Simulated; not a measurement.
# Dielectric response of MgF2 (110) films, part 2 of 5

Aim: the electronic and static ε of rutile MgF2 (110) from films of several thicknesses in a field.

Plane-wave DFT, PBEsol, built-in PAW.

So far. Step 2 (Relaxation, 12 atoms, units 2): The gap is 6.07 eV, with the valence edge 9.15 eV and the conduction edge 3.08 eV under the upper vacuum level.

## 3. Single point on the relaxed film, 12 atoms, units 2

The film was relaxed beforehand; a single point on the relaxed positions gives its levels and potential.

The input, input.yaml:

```yaml
crystal:
  lattice:
    - [3.052, 0.0, 0.0]
    - [0.0, 6.54073773, 0.0]
    - [0.0, 0.0, 23.847419527]
  atoms:
    - { symbol: F, position: [0.0, 0.5, 0.3717215473] }
    - { symbol: Mg, position: [0.0, 0.0, 0.4405510263] }
    - { symbol: Mg, position: [0.5, 0.5, 0.4185583337] }
    - { symbol: F, position: [0.5, 0.8112936243, 0.427978518] }
    - { symbol: F, position: [0.5, 0.1887063757, 0.427978518] }
    - { symbol: F, position: [0.0, 0.5, 0.4792220133] }
    - { symbol: F, position: [0.0, 0.0, 0.5207779861] }
    - { symbol: Mg, position: [0.0, 0.5, 0.5594489746] }
    - { symbol: Mg, position: [0.5, 0.0, 0.5814416674] }
    - { symbol: F, position: [0.5, 0.3112936239, 0.5720214808] }
    - { symbol: F, position: [0.5, 0.6887063761, 0.5720214808] }
    - { symbol: F, position: [0.0, 0.0, 0.6282784537] }
kpoints:
  mp_grid: { grid: [8, 4, 1] }
hamiltonian:
  xc: pbesol
scf:
  occupations: { method: fixed }
  convergence: { dr2_threshold: 1.0e-09 }
efield:
  axis: 3
  dipole_correction: true
  ramp_position: 0.97
  ramp_width: 0.06
output:
  eigenvalues: true
  write_potential: true
  write_density: true
  volumetric_format: npy
```

Launch:

```bash
dft run input.yaml --threads 4 --pin off --max-ram 16384MiB --backend cpu --events-out ev --progress --plain --runs-dir out
```

Numbers of over 12 decimals in the logs are rounded to 6 here.

Output:

```text
[...]
Crystal: 12 atoms, lattice volume = 476.050 Å³
Basis set: ecut = 420 eV, 9229 PW (Γ)
Bands: 60, of which v1, the nominal top of the filled ones, is band 48 counted from 1 (47 counted from 0)
Symmetry: 4 space group operations
k-points: 15 of 32
[...]
SCF iter   1: F=—  HF=-14070.310034 eV  |F-HF|=—  |Δ(HF+E_count)|=         —  Δρ=7.32e-3  dr2=1.62e-1  ethr=1.77e-3  p=0.000 e·Å  D=2.05e-8 V/Å  ΔV_dip=-0.00 eV  dr2_dipole=8.64e-10  V_vac-E_F(+/−)=8.80/8.80 eV  ⟨swp⟩=6.5  Hψ=3320  notcnv=0  defer=146
[...]
SCF iter   9: F=-14070.262821 eV  HF=-14070.262821 eV  |F-HF|=6.80e-10  |Δ(HF+E_count)|=   1.78e-9  Δρ=5.50e-7  dr2=7.95e-10  ethr=1.04e-12  p=-0.000 e·Å  D=-3.57e-6 V/Å  ΔV_dip=0.00 eV  dr2_dipole=1.43e-14  V_vac-E_F(+/−)=9.15/9.15 eV  ⟨swp⟩=18.1  Hψ=5354  notcnv=0
SCF 1 converged in 9 iterations: F = -14070.262821 eV  dr2 = 7.95e-10
[...]
SCF converged after 9 iterations
Free energy (F): -14070.262821 eV
[...]
Internal energy: -14070.262821 eV  (E = F + TS)
E sigma→0 (E₀):  -14070.262821 eV
Fermi energy:    -5.777655 eV
Dipole field:    D = -0.000003 V/Å  (p = -0.000009 e·Å, saw-weighted, corrected)
Work function:   Φ+ = 9.1484 eV   Φ− = 9.1483 eV
[...]
--- Band table (eV; the first three rows and the last of 15) ---
  k-point 0: bands = [... 44 lower, -6.1442, -6.0627, -5.8496, -5.8161, 0.2904, 1.3009, 2.8142, 3.4466, ... 8 higher]
  k-point 1: bands = [... 44 lower, -6.1319, -6.0646, -5.8790, -5.8545, 0.6252, 1.4870, 2.9382, 3.0562, ... 8 higher]
  k-point 2: bands = [... 44 lower, -6.0910, -6.0910, -5.9008, -5.9008, 1.3930, 1.3934, 2.6006, 2.6011, ... 8 higher]
  k-point 14: bands = [... 44 lower, -5.9457, -5.9457, -5.7988, -5.7988, 4.4967, 4.4969, 5.4500, 5.4505, ... 8 higher]
```

Run time: 13 s. Hardware: 4 threads of Arm Neoverse V1, shared host; peak memory 1.1 GiB; 49 s of CPU time.

This step gave:

```yaml
dipole_along_the_normal: -9.12e-6 e·Å
```

Running mean over 3.27 Å of the planar mean; the ramp of the sawtooth is left out. Electron's electrostatic potential energy less the highest filled level against z:

| z (Å) | electron's electrostatic potential energy less the highest filled level (eV) |
| --- | --- |
| 3.0 | 9.15 |
| 3.5 | 9.15 |
| 4.0 | 9.15 |
| 4.5 | 9.15 |
| 5.0 | 9.15 |
| 5.5 | 9.15 |
| 6.0 | 9.14 |
| 6.5 | 9.10 |
| 7.0 | 8.79 |
| 7.5 | 8.04 |
| 8.0 | 7.02 |
| 8.5 | 4.79 |
| 9.0 | 2.16 |
| 9.5 | 0.677 |
| 10.0 | -0.192 |
| 10.5 | -0.377 |
| 11.0 | -0.461 |
| 11.5 | -0.355 |
| 12.0 | -0.176 |
| 12.5 | -0.459 |
| 13.0 | -0.420 |
| 13.5 | -0.367 |
| 14.0 | 0.00808 |
| 14.5 | 1.04 |
| 15.0 | 2.87 |
| 15.5 | 5.61 |
| 16.0 | 7.40 |
| 16.5 | 8.30 |
| 17.0 | 8.94 |
| 17.5 | 9.12 |
| 18.0 | 9.14 |
| 18.5 | 9.15 |
| 19.0 | 9.15 |
| 19.5 | 9.15 |
| 20.0 | 9.15 |
| 20.5 | 9.15 |

The gap is 6.07 eV, with the valence edge 9.15 eV and the conduction edge 3.08 eV under the upper vacuum level.

## 4. Single point, 12 atoms, units 2, field 0.05 V/Å

A sawtooth potential applies the field, turning back in the middle of the vacuum. With the dipole correction the typed value is the field outside the slab. The induced dipole is small, so the SCF threshold is tight.

input.yaml, as its differences from that of step 3:

```diff
@@ -24,3 +24,3 @@
   occupations: { method: fixed }
-  convergence: { dr2_threshold: 1.0e-09 }
+  convergence: { dr2_threshold: 1.0e-10 }
 efield:
@@ -30,4 +30,4 @@
   ramp_width: 0.06
+  amplitude: 0.05
 output:
-  eigenvalues: true
   write_potential: true
```

Output:

```text
[...]
Crystal: 12 atoms, lattice volume = 476.050 Å³
Basis set: ecut = 420 eV, 9229 PW (Γ)
Bands: 60, of which v1, the nominal top of the filled ones, is band 48 counted from 1 (47 counted from 0)
Symmetry: 4 space group operations
k-points: 15 of 32
[...]
SCF iter   1: F=—  HF=-14075.586429 eV  |F-HF|=—  |Δ(HF+E_count)|=         —  Δρ=6.14e-2  dr2=1.72e1  ethr=3.10e-3  p=0.038 e·Å  D=1.43e-2 V/Å  ΔV_dip=-0.34 eV  dr2_dipole=2.25e-4  V_vac-E_F(+/−)=13.22/12.47 eV  ⟨swp⟩=5.4  Hψ=2958  notcnv=0  defer=147
[...]
SCF iter  12: F=-14070.263321 eV  HF=-14070.263321 eV  |F-HF|=1.64e-11  |Δ(HF+E_count)|=  1.20e-10  Δρ=6.64e-8  dr2=9.87e-12  ethr=1.00e-12  p=0.020 e·Å  D=7.61e-3 V/Å  ΔV_dip=-0.18 eV  dr2_dipole=4.33e-15  V_vac-E_F(+/−)=9.52/8.61 eV  ⟨swp⟩=2.3  Hψ=1685  notcnv=0
SCF 1 converged in 12 iterations: F = -14070.263321 eV  dr2 = 9.87e-12
[...]
SCF converged after 12 iterations
[...]
Free energy (F): -14070.263321 eV
[...]
Internal energy: -14070.263321 eV  (E = F + TS)
E sigma→0 (E₀):  -14070.263321 eV
Fermi energy:    -5.709608 eV
Dipole field:    D = 0.007610 V/Å  (p = 0.020021 e·Å, saw-weighted, corrected)
Work function:   not extracted (applied field tilts the vacuum); planar V_es + V_field profile in the machine report
[...]
--- Band table (eV; the first three rows and the last of 15) ---
  k-point 0: bands = [... 44 lower, -6.1612, -6.0221, -5.9064, -5.7592, 0.2869, 1.3012, 2.7863, 3.2756, ... 8 higher]
  k-point 1: bands = [... 44 lower, -6.1604, -6.0292, -5.9303, -5.7959, 0.6211, 1.4880, 2.9199, 3.0486, ... 8 higher]
  k-point 2: bands = [... 44 lower, -6.1558, -6.0468, -5.9463, -5.8344, 1.3431, 1.4397, 2.5823, 2.6132, ... 8 higher]
  k-point 14: bands = [... 44 lower, -6.0170, -5.8948, -5.8522, -5.7250, 4.4253, 4.5677, 5.4089, 5.4885, ... 8 higher]
```

Run time: 14 s. Hardware: 4 threads; peak memory 1.1 GiB; 55 s of CPU time.

This step gave:

* gap on the k-mesh: 5.996 eV
* dipole along the normal: 0.02002 e·Å

The dipole is 0.0200 e·Å, and the gap on the mesh 5.996 eV.

## 5. Single point, 12 atoms, units 2, field -0.05 V/Å

input.yaml, as its differences from that of step 4:

```diff
@@ -30,3 +30,3 @@
   ramp_width: 0.06
-  amplitude: 0.05
+  amplitude: -0.05
 output:
```

Output:

```text
[...]
Crystal: 12 atoms, lattice volume = 476.050 Å³
Basis set: ecut = 420 eV, 9229 PW (Γ)
Bands: 60, of which v1, the nominal top of the filled ones, is band 48 counted from 1 (47 counted from 0)
Symmetry: 4 space group operations
k-points: 15 of 32
[...]
k-point 0: bands = [... 44 lower, -6.1612, -6.0221, -5.9064, -5.7592, 0.2868, 1.3012, 2.7868, 3.2797, ... 8 higher]
  k-point 1: bands = [... 44 lower, -6.1604, -6.0292, -5.9302, -5.7960, 0.6210, 1.4880, 2.9200, 3.0488, ... 8 higher]
  k-point 2: bands = [... 44 lower, -6.1558, -6.0468, -5.9463, -5.8344, 1.3426, 1.4401, 2.5827, 2.6127, ... 8 higher]
  k-point 14: bands = [... 44 lower, -6.0170, -5.8948, -5.8522, -5.7250, 4.4251, 4.5680, 5.4083, 5.4889, ... 8 higher]
[key lines of the parts left out:]
SCF converged after 11 iterations
Free energy (F): -14070.263322 eV
Fermi energy:    -5.709633 eV
Dipole field:    D = -0.007617 V/Å  (p = -0.020039 e·Å, saw-weighted, corrected)
```

Wall time 13 s (4 threads); peak memory 1 GiB.

The dipole is -0.0200 e·Å, and the gap on the mesh 5.996 eV.

## 6. Response with the atoms held, 12 atoms, units 2

This step: plane-wave DFT, PBEsol, built-in PAW; response to a field along the normal, atoms held.

The two fields give this film's response with the atoms held: the electronic part.

Numbers from this step:

```
equivalent conductor thickness p/(ε₀AE) : 3.631 Å
distance between the outer atoms        : 6.118 Å
thickness                               : 6.541 Å
```

Local field over the applied field, running mean. From the potentials at -0.05 and 0.05 V/Å; running mean over 3.27 Å, taken twice. Local field over applied field against z:

| z (Å) | local field over applied field |
| --- | --- |
| 4 | 0.997 |
| 5 | 0.996 |
| 6 | 0.972 |
| 7 | 0.908 |
| 8 | 0.795 |
| 9 | 0.664 |
| 10 | 0.559 |
| 11 | 0.506 |
| 12 | 0.492 |
| 13 | 0.511 |
| 14 | 0.572 |
| 15 | 0.683 |
| 16 | 0.815 |
| 17 | 0.921 |
| 18 | 0.978 |
| 19 | 0.997 |

Electrons, planar mean, per unit field. The induced electron density by z:

| z (Å) | induced electron density (e/Å³ per V/Å) |
| --- | --- |
| 3.88 | 2.9e-8 |
| 4.32 | 9.9e-8 |
| 4.77 | 3.5e-7 |
| 5.22 | 1.3e-6 |
| 5.66 | 4.6e-6 |
| 5.96 | 1.1e-5 |
| 6.41 | 3.6e-5 |
| 6.86 | 1.2e-4 |
| 7.30 | 3.6e-4 |
| 7.75 | 9.5e-4 |
| 8.20 | 0.00177 |
| 8.64 | 8.9e-4 |
| 9.09 | 0.00168 |
| 9.54 | 0.00121 |
| 9.84 | 5.5e-4 |
| 10.28 | 3.7e-4 |
| 10.73 | -9.7e-4 |
| 11.18 | -9.4e-4 |
| 11.63 | 8.9e-4 |
| 12.07 | -6.2e-4 |
| 12.52 | 5.3e-4 |
| 12.97 | 0.00106 |
| 13.41 | -4.5e-4 |
| 13.86 | 3.4e-4 |
| 14.16 | -0.00114 |
| 14.61 | -0.0014 |
| 15.05 | -8.5e-4 |
| 15.50 | -0.00177 |
| 15.95 | -0.00124 |
| 16.40 | -5.0e-4 |
| 16.84 | -1.7e-4 |
| 17.29 | -5.5e-5 |
| 17.74 | -1.6e-5 |
| 18.03 | -7.0e-6 |
| 18.48 | -2.0e-6 |
| 18.93 | -5.6e-7 |
| 19.38 | -1.5e-7 |
| 19.82 | -3.5e-8 |

By hand: between -0.05 and 0.05 V/Å the dipole changes by 0.04006 e·Å, a slope of 0.4006 e·Å²/V. A perfect conductor of thickness t has p = ε₀AEt, so t = 180.95 × 0.4006 / 19.962 = 3.63 Å (e/ε₀ = 180.95 V·Å, A in Å²).

The induced dipole is that of a conductor 3.63 Å thick.

## 7. Field on, atoms free, 12 atoms, field 0.05 V/Å

This step: plane-wave DFT, PBEsol, built-in PAW.

Now the atoms may follow the field. A weak field makes forces of meV/Å to tens of meV/Å, so the force tolerance is set well below the usual one.

input.yaml, as its differences from that of step 5:

```diff
@@ -30,3 +30,6 @@
   ramp_width: 0.06
-  amplitude: -0.05
+  amplitude: 0.05
+relax:
+  f_tol: 0.0006
+  max_steps: 70
 output:
```

Output:

```text
[...]
Crystal: 12 atoms, lattice volume = 476.050 Å³
Basis set: ecut = 420 eV, 9229 PW (Γ), exchange–correlation on 48×90×320 points (8 copies of the dense FFT grid, shifted against one another)
Bands: 60, of which v1, the nominal top of the filled ones, is band 48 counted from 1 (47 counted from 0)
Symmetry: 4 space group operations
k-points: 15 of 32
[...]
SCF iter   1: F=—  HF=-14075.585264 eV  |F-HF|=—  |Δ(HF+E_count)|=         —  Δρ=6.15e-2  dr2=1.72e1  ethr=3.10e-3  p=0.038 e·Å  D=1.43e-2 V/Å  ΔV_dip=-0.34 eV  dr2_dipole=2.25e-4  V_vac-E_F(+/−)=13.22/12.47 eV  ⟨swp⟩=5.5  Hψ=2931  notcnv=0  defer=144
[...]
SCF iter  12: F=-14070.262625 eV  HF=-14070.262625 eV  |F-HF|=4.18e-11  |Δ(HF+E_count)|=  5.82e-11  Δρ=6.37e-8  dr2=9.72e-12  ethr=1.00e-12  p=0.020 e·Å  D=7.61e-3 V/Å  ΔV_dip=-0.18 eV  dr2_dipole=4.13e-15  V_vac-E_F(+/−)=9.52/8.61 eV  ⟨swp⟩=7.0  Hψ=4388  notcnv=0
SCF 1 converged in 12 iterations: F = -14070.262625 eV  dr2 = 9.72e-12
[...]
relax step   1: F+E_penalty+E_count = -14070.26262465 eV  Δ(F+E_penalty+E_count) = +0.000e0 eV  max|allowed force component| = 4.952e-2 eV/Å  Δτ_max = 0.0000 Å  (12 SCF iters, accepted)
[...]
SCF iter   7: F=-14070.262844 eV  HF=-14070.262844 eV  |F-HF|=3.27e-11  |Δ(HF+E_count)|=  3.53e-10  Δρ=1.47e-7  dr2=4.22e-11  ethr=1.00e-12  p=0.026 e·Å  D=9.97e-3 V/Å  ΔV_dip=-0.24 eV  dr2_dipole=1.52e-12  V_vac-E_F(+/−)=9.52/8.66 eV  ⟨swp⟩=7.5  Hψ=4700  notcnv=0
SCF 2 converged in 7 iterations: F = -14070.262844 eV  dr2 = 4.22e-11
[...]
relax step   2: F+E_penalty+E_count = -14070.26284352 eV  Δ(F+E_penalty+E_count) = -2.189e-4 eV  max|allowed force component| = 2.604e-2 eV/Å  Δτ_max = 0.0017 Å  (7 SCF iters, accepted)
SCF iter   1: F=—  HF=-14070.262939 eV  |F-HF|=—  |Δ(HF+E_count)|=         —  Δρ=3.95e-5  dr2=4.55e-5  ethr=2.80e-7  p=0.026 e·Å  D=9.97e-3 V/Å  ΔV_dip=-0.24 eV  dr2_dipole=1.75e-5  V_vac-E_F(+/−)=9.52/8.67 eV  ⟨swp⟩=2.0  Hψ=1530  notcnv=0  defer=150
[...]
SCF iter   7: F=-14070.262910 eV  HF=-14070.262910 eV  |F-HF|=9.09e-11  |Δ(HF+E_count)|=  1.84e-10  Δρ=1.05e-7  dr2=2.47e-11  ethr=1.00e-12  p=0.031 e·Å  D=1.19e-2 V/Å  ΔV_dip=-0.28 eV  dr2_dipole=9.31e-13  V_vac-E_F(+/−)=9.52/8.71 eV  ⟨swp⟩=7.0  Hψ=4560  notcnv=0
SCF 3 converged in 7 iterations: F = -14070.262910 eV  dr2 = 2.47e-11
relax step   3: F+E_penalty+E_count = -14070.26290964 eV  Δ(F+E_penalty+E_count) = -6.612e-5 eV  max|allowed force component| = 3.933e-3 eV/Å  Δτ_max = 0.0010 Å  (7 SCF iters, accepted)
[...]
relax step   4: F+E_penalty+E_count = -14070.26291196 eV  Δ(F+E_penalty+E_count) = -2.315e-6 eV  max|allowed force component| = 7.729e-4 eV/Å  Δτ_max = 0.0003 Å  (5 SCF iters, accepted)
SCF iter   1: F=—  HF=-14070.262912 eV  |F-HF|=—  |Δ(HF+E_count)|=         —  Δρ=3.59e-6  dr2=9.29e-8  ethr=1.06e-9  p=0.032 e·Å  D=1.20e-2 V/Å  ΔV_dip=-0.29 eV  dr2_dipole=6.33e-10  V_vac-E_F(+/−)=9.52/8.71 eV  ⟨swp⟩=3.0  Hψ=2505  notcnv=0  defer=108
[...]
SCF iter   5: F=-14070.262912 eV  HF=-14070.262912 eV  |F-HF|=6.00e-11  |Δ(HF+E_count)|=  1.16e-10  Δρ=4.83e-8  dr2=5.19e-12  ethr=1.00e-12  p=0.032 e·Å  D=1.20e-2 V/Å  ΔV_dip=-0.29 eV  dr2_dipole=2.39e-14  V_vac-E_F(+/−)=9.52/8.71 eV  ⟨swp⟩=6.7  Hψ=4185  notcnv=0
SCF 5 converged in 5 iterations: F = -14070.262912 eV  dr2 = 5.19e-12
relax step   5: F+E_penalty+E_count = -14070.26291209 eV  Δ(F+E_penalty+E_count) = -1.371e-7 eV  max|allowed force component| = 8.719e-5 eV/Å  Δτ_max = 0.0001 Å  (5 SCF iters, accepted)
NSCF: frozen V_eff on 15 k-points
[...]
SCF converged after 5 iterations
[...]
Free energy (F): -14070.262912 eV
[...]
Internal energy: -14070.262912 eV  (E = F + TS)
E sigma→0 (E₀):  -14070.262912 eV
Fermi energy:    -5.758825 eV
Dipole field:    D = 0.011987 V/Å  (p = 0.031536 e·Å, saw-weighted, corrected)
Work function:   not extracted (applied field tilts the vacuum); planar V_es + V_field profile in the machine report
[...]
--- Forces (eV/Å), atoms counted from 1 ---
  atom   1  F     -0.00000000    -0.00000000     0.00002368
  atom   2  Mg     0.00000000    -0.00000000    -0.00007466
  atom   3  Mg     0.00000000     0.00000000    -0.00001047
  atom   4  F     -0.00000000     0.00000233     0.00002191
  atom   5  F      0.00000000    -0.00000233     0.00002191
  atom   6  F     -0.00000000    -0.00000000     0.00002141
  atom   7  F     -0.00000000    -0.00000000     0.00001053
  atom   8  Mg     0.00000000    -0.00000000    -0.00008735
  atom   9  Mg    -0.00000000     0.00000000     0.00000836
  atom  10  F     -0.00000000    -0.00000212     0.00002235
  atom  11  F      0.00000000     0.00000212     0.00002235
  atom  12  F     -0.00000000     0.00000000     0.00001808
  max |Σ_I F_I| component: 1.88e-6 eV/Å
--- Band table (eV; the first three rows and the last of 15) ---
  k-point 0: bands = [... 44 lower, -6.1526, -6.0549, -5.8625, -5.8036, 0.2894, 1.3005, 2.7991, 3.3299, ... 8 higher]
  k-point 1: bands = [... 44 lower, -6.1409, -6.0567, -5.8928, -5.8405, 0.6241, 1.4868, 2.9272, 3.0544, ... 8 higher]
  k-point 2: bands = [... 44 lower, -6.1153, -6.0693, -5.9209, -5.8791, 1.3733, 1.4122, 2.5912, 2.6066, ... 8 higher]
  k-point 14: bands = [... 44 lower, -5.9736, -5.9193, -5.8228, -5.7743, 4.4726, 4.5226, 5.4293, 5.4691, ... 8 higher]
--- Relaxed structure (5 steps of the walk, 5 accepted, 0 SCFs on fresh bases) ---
  F+E_penalty+E_count = -14070.26291209 eV   max|allowed force component| = 8.719e-5 eV/Å
  atoms:
    - { symbol: F, position: [0, 0.5, 0.371701] }
    - { symbol: Mg, position: [0, 0, 0.440638] }
    - { symbol: Mg, position: [0.500000, 0.5, 0.418652] }
    - { symbol: F, position: [0.500000, 0.811323, 0.427896] }
    - { symbol: F, position: [0.500000, 0.188677, 0.427896] }
    - { symbol: F, position: [0, 0.5, 0.479217] }
    - { symbol: F, position: [0, 0, 0.520781] }
    - { symbol: Mg, position: [0, 0.5, 0.559528] }
    - { symbol: Mg, position: [0.500000, 0, 0.581544] }
    - { symbol: F, position: [0.500000, 0.311259, 0.571939] }
    - { symbol: F, position: [0.500000, 0.688741, 0.571939] }
    - { symbol: F, position: [0, 0, 0.628270] }
```

Wall time 38 s (4 threads); peak memory 0.96 GiB; 2.5 min of CPU time.

No atom moved by 0.005 Å in the relaxation.

This step gave:

* gap on the k-mesh: 6.048 eV
* dipole along the normal: 0.03154 e·Å

The relaxation took 5 steps and lowered the energy by 2.9e-4 eV; the largest force on the free atoms ends at 8.7e-5 eV/Å.

The dipole is 0.0315 e·Å, and the gap on the mesh 6.048 eV.

## 8. Field on, atoms free, 12 atoms, field -0.05 V/Å

The opposite sign, again from the field-free geometry; the difference of the two cancels what relaxes without a field.

input.yaml, as its differences from that of step 7:

```diff
@@ -30,3 +30,3 @@
   ramp_width: 0.06
-  amplitude: 0.05
+  amplitude: -0.05
 relax:
```

Output:

```text
[...]
Crystal: 12 atoms, lattice volume = 476.050 Å³
Basis set: ecut = 420 eV, 9229 PW (Γ), exchange–correlation on 48×90×320 points (8 copies of the dense FFT grid, shifted against one another)
Bands: 60, of which v1, the nominal top of the filled ones, is band 48 counted from 1 (47 counted from 0)
Symmetry: 4 space group operations
k-points: 15 of 32
[...]
- { symbol: F, position: [0.500000, 0.811259, 0.428061] }
    - { symbol: F, position: [0.500000, 0.188741, 0.428061] }
    - { symbol: F, position: [0, 0.5, 0.479219] }
    - { symbol: F, position: [0, 0, 0.520783] }
    - { symbol: Mg, position: [0, 0.5, 0.559362] }
    - { symbol: Mg, position: [0.500000, 0, 0.581348] }
    - { symbol: F, position: [0.500000, 0.311323, 0.572104] }
    - { symbol: F, position: [0.500000, 0.688677, 0.572104] }
    - { symbol: F, position: [0, 0, 0.628299] }
[key lines of the parts left out:]
SCF converged after 5 iterations
Free energy (F): -14070.262912 eV
Fermi energy:    -5.758825 eV
Dipole field:    D = -0.011987 V/Å  (p = -0.031536 e·Å, saw-weighted, corrected)
```

Wall time 36 s (4 threads); peak memory 0.96 GiB.

No atom moved by 0.005 Å in the relaxation.

The relaxation took 5 steps and lowered the energy by 2.9e-4 eV; the largest force on the free atoms ends at 8.7e-5 eV/Å.

The dipole is -0.0315 e·Å, and the gap on the mesh 6.048 eV.

## 9. Response with the atoms relaxed, 12 atoms, units 2

This step: plane-wave DFT, PBEsol, built-in PAW; response to a field along the normal, atoms relaxed.

The two relaxed runs give the static response.

This step gave:

| Quantity | Value |
| --- | --- |
| equivalent conductor thickness p/(ε₀AE) | 5.717 Å |
| distance between the outer atoms | 6.119 Å |

Local field over the applied field, running mean. From the potentials at -0.05 and 0.05 V/Å; running mean over 3.27 Å, taken twice. Table of local field over applied field by z:

z (Å), local field over applied field and a bar from the least value:
```
        4      0.997 ##############################
        5      0.996 ##############################
        6      0.975 #############################
        7      0.888 ##########################
        8      0.696 ###################
        9      0.466 ##########
       10      0.276 ###
       11      0.193 
       12      0.183 
       13      0.196 
       14      0.297 ####
       15      0.501 ############
       16      0.731 ####################
       17      0.908 ###########################
       18      0.979 #############################
       19      0.997 ##############################
```

The induced dipole is that of a conductor 5.72 Å thick.

[end of part 2 of 5]

[Logs are printed without paths, hosts, clocks, repeated set-up lines and the standing remarks that a program may print on its own settings, such as how far it seeks lower states.]

[Hosts, paths, dates, database ids (printed as entryN), source tags and the programs' standing remarks are cut or masked in the printed files.]

[Maps of the electrostatic potential energy from the program leave out the sawtooth potential of an applied field or a dipole correction, so their vacuum need not be flat; planar profiles and work functions include it.]
